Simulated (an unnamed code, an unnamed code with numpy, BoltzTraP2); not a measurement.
## CePbS3 (invented, started as perovskite): Seebeck coefficient, 300 K against p-type doping, fitted and tested on a withheld row

System: CePbS3 (invented, started as perovskite), 1 Pb, 1 Ce and 3 S in the cell, space group Pm-3m. Cell as run: a = 5.157, b = 5.157, c = 5.157 Å, angles 90.0, 90.0, 90.0°, 5 atoms. From the study “Carriers in CePbS3 (invented, started as perovskite)”.

Method: DFT LDA, scalar-relativistic, plane waves, PAW (unnamed code). Settings shared by all rows: cutoff 420 eV. A second conduction valley lies only 0.002 eV higher, about kT at 300 K or less and within the error of the functional, so it shares the electrons and the place of the minimum is not settled. The valence top is 3-fold degenerate, so holes have several branches whose masses depend on direction. Spin–orbit coupling, left out here, would split a branch off, which lowers the hole density of states and the p-type Seebeck coefficient. Semilocal functionals usually give gaps that are too small, and light masses that are too light along with them. Spin–orbit coupling is left out, which can shift and split bands of the heavier elements.

Boltzmann transport in rigid bands with a constant relaxation time, without phonon drag. Mean of the diagonal.

The table, with one value held back:

```
p-type doping (cm⁻³)  Seebeck coefficient, 300 K (μV/K)
            1.000e17                              842.4
            1.000e18                              645.5
            3.000e18                                  ?
            1.000e19                              447.1
            3.000e19                              352.5
            1.000e20                              249.0
            3.000e20                              156.5
            1.000e21                               69.6
```

**Question.** Fit the rows given and predict the Seebeck coefficient, 300 K at p-type doping = 3.000e18 cm⁻³.

**Law.** For a non-degenerate semiconductor the Seebeck coefficient moves by (k/e) ln 10 = 198 μV/K for each decade of carriers, a straight line in log10 n. Only rows with |S| over 200 μV/K (a picked bound, near the onset of degeneracy) and past any maximum of |S| are used. In symbols, S = c0 + c1 log10 n, with Seebeck coefficient, 300 K in μV/K.

**Fit.** Least squares on 5 rows: the means are 18.6954 for log10 n and 507.3 for the value; the sums about the means are Sxx = 5.76362 and Sxy = -1140.54. So c1 = Sxy/Sxx = -197.886 and c0 = 507.3 − c1 × 18.6954 = 4206.86.

| p-type doping (cm⁻³) | log10 n | computed | fit | computed − fit |
| --- | --- | --- | --- | --- |
| 1.000e17 | 17 | 842.4 | 842.80 | -0.40 |
| 1.000e18 | 18 | 645.5 | 644.91 | 0.59 |
| 1.000e19 | 19 | 447.1 | 447.03 | 0.07 |
| 3.000e19 | 19.477 | 352.5 | 352.63 | -0.13 |
| 1.000e20 | 20 | 249.0 | 249.14 | -0.14 |

The slope is -198 μV/K a decade, 100 % of the non-degenerate 198.

**Prediction.** At p-type doping = 3.000e18 cm⁻³, log10 n = 18.477, so the law predicts 550.52 μV/K. The computed value is 550.8 μV/K, 0.28 above the prediction (0.1 % of it). The row lies between fitted rows, so this is an interpolation. The miss is about equal to the rms residual of the fit, 0.33.

Measured cost of this study's runs, whether or not they are used above (unnamed code, LDA, CePbS3, 5 atoms, cutoff 420 eV), all on 4 threads of Intel Xeon Platinum 8488C (Sapphire Rapids), shared host:

| run | k-mesh | dense mesh | runs | wall time |
| --- | --- | --- | --- | --- |
| SCF | 4×4×4 | – | 1 | 2.1 s |
| cell relaxation | 8×8×8 | – | 3 | 6 to 8.2 s each |
| SCF, dense-mesh levels and bands, from a saved state | 8×8×8 | 10×10×10 | 1 | 3.9 s |
| SCF and states at listed k-points, from a saved state | 8×8×8 | – | 3 | 2.3 to 6.9 s each |

[Launcher and loader lines and one remark on files are left out of these logs.]

[Logs are printed without paths, hosts, clocks, repeated set-up lines and the standing remarks that a program may print on its own settings, such as how far it seeks lower states.]

[Hosts, paths, dates, database ids (printed as entryN), source tags and the programs' standing remarks are cut or masked in the printed files.]
